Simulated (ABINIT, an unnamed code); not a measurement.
Two runs on AlGaP2 (zincblende [001] superlattice) (P-4m2).

The structure was built from a prototype and need not be the compound's stable phase.

```xyz
4
Lattice="3.8318 0.0000 0.0000 0.0000 3.8318 0.0000 0.0000 0.0000 5.4048" Properties=species:S:1:pos:R:3 pbc="T T T"
Ga    0.0000    0.0000    0.6756
P     1.9159    0.0000    2.0228
Al    1.9159    1.9159    3.3780
P     0.0000    1.9159    4.7333
```

The structure was relaxed with LDA. The structure type comes from a generator and need not be one that this composition takes. The runs that relaxed it are not among those shown.

The first (ABINIT, G0W0 on LDA, norm-conserving files, 4×4×4 mesh, 128 bands, screening to 176.9 eV, Godby-Needs plasmon pole) moved the gap on the mesh from 1.44 eV to 2.27 eV.

**Question.** What gap does the second give (ABINIT, G0W0 on LDA, norm-conserving files, 4×4×4 mesh, 128 bands, screening to 176.9 eV, von der Linden-Horsch plasmon pole)?

2.29 eV, that is +0.02 eV from the first. These two treatments agree here; that need not hold for other pole counts or grids.

In the G0W0 run levels were corrected at 2 k points alone, so a gap called «on the mesh» is the least over those, and an edge elsewhere would be missed.

The 4×4×4 mesh is coarse for this cell, which bears on the long-range parts of exchange and screening.

Wall times in the study that this comes from, which may hold more runs than are used here (ABINIT, LDA, AlGaP2, 4 atoms, cutoff 45 Ha), all on 4 MPI ranks of Arm Neoverse V2, shared host:

| run | k-mesh | bands | screening cutoff | frequencies | runs | wall time |
| --- | --- | --- | --- | --- | --- | --- |
| SCF | 6×6×4 | – | – | – | 1 | 58 s |
| states at fixed density | 4×4×4 | 317 | – | – | 1 | 9.3 min |
| screening | 4×4×4 | 128 | 6.5 Ha | plasmon pole | 1 | 5.8 min |
| G0W0 self-energy | 4×4×4 | 128 | 6.5 Ha | plasmon pole | 2 | 20 to 38 s each |

Each time is that of one step. Some steps read the files of earlier runs, which need not all be listed here.

[Paths, hosts, dates, memory and timing lines, banners, echoed tables and standing remarks are left out of the program output.]

[Logs are printed without paths, hosts, clocks, repeated set-up lines and the standing remarks that a program may print on its own settings, such as how far it seeks lower states.]

[Runs of the session that timed out or met a known fault of the program may be left out.]

[Hosts, paths, dates, database ids (printed as entryN), source tags and the programs' standing remarks are cut or masked in the printed files.]

[G0W0 gaps are taken among the corrected bands and points alone; a level outside them can change the order at an edge.]

[Where the unnamed code stands beside ABINIT at settings called matched, ABINIT's density can come from a denser mesh and the files from another edition; pairs whose starting gaps differed by over 0.03 eV were left out, so agreement reads better than it is.]
